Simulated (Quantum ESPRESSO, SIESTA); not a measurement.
# bcc W: pressure against volume, fitted and tested on a withheld row

System: bcc W, 1 W in the cell, space group Im-3m.

Method: Kohn-Sham DFT, PBEsol, GBRV 1.5 ultrasoft pseudopotentials, plane waves (Quantum ESPRESSO 7.5). Settings shared by all rows: setting pp gbrv-pbesol-1.5, setting xc PBEsol, setting ecut 45, setting ecutrho 270, setting stress on, setting alpha 0.3, setting mix plain, setting width 0.1, setting sym 1, setting ε 1.00e-8, setting k (14, 14, 14), 14×14×14 k-mesh.

Each row is one run; the cell is scaled evenly and the fractional positions agree within 0.0002.

Computed values, one withheld (times on 2 MPI ranks of Arm Neoverse N1, shared host):

| volume (Å³/atom) | pressure (GPa) | time |
| --- | --- | --- |
| 14.793 | ? | 12 s |
| 15.114 | 11.50 | 11 s |
| 15.436 | 3.94 | 11 s |
| 15.757 | -2.88 | 12 s |
| 16.079 | -9.02 | 13 s |
| 16.4 | -14.61 | 12 s |
| 16.722 | -19.59 | 12 s |
| 17.043 | -24.06 | 12 s |
| 17.365 | -28.07 | 12 s |

What pressure should the row at volume = 14.793 Å³/atom hold? Fit a suitable law to the other rows.

**Law.** The bulk modulus is B = −dP/d ln V, and it changes with volume, so the pressure is fitted as a parabola in u = ln(V/16.079). In symbols, P = c0 + c1 u + c2 u², with pressure in GPa.

**Fit.** Least squares on 8 rows gives c0 = -9.0352, c1 = -293.744 and c2 = 607.185.

| volume (Å³/atom) | u | computed | fit | computed − fit |
| --- | --- | --- | --- | --- |
| 15.114 | -0.061893 | 11.50 | 11.471 | 0.029 |
| 15.436 | -0.040812 | 3.94 | 3.964 | -0.024 |
| 15.757 | -0.020229 | -2.88 | -2.844 | -0.036 |
| 16.079 | 0 | -9.02 | -9.035 | 0.015 |
| 16.4 | 0.019767 | -14.61 | -14.604 | -0.006 |
| 16.722 | 0.039211 | -19.59 | -19.620 | 0.030 |
| 17.043 | 0.058225 | -24.06 | -24.080 | 0.020 |
| 17.365 | 0.076943 | -28.07 | -28.042 | -0.028 |

At V = 16.079, where u = 0, the slope gives B = −dP/d ln V = 294 GPa. The fit crosses zero pressure at u = -0.029, V = 15.62 Å³/atom.

The printed pressures lie about 2 GPa under −dE/dV of the same runs, a sign of an unconverged basis, so the zero of this fit need not be the minimum of the energy.

**Prediction.** At volume = 14.793 Å³/atom, u = -0.08336, so the law predicts 19.671 GPa. The computed value is 19.92 GPa, 0.249 above the prediction (1.3 % of it). The row lies beyond the fitted rows, so this is an extrapolation. The miss is 10 times the rms residual of the fit, 0.025.

[Hosts, paths, dates, database ids (printed as entryN), source tags and the programs' standing remarks are cut or masked in the printed files.]
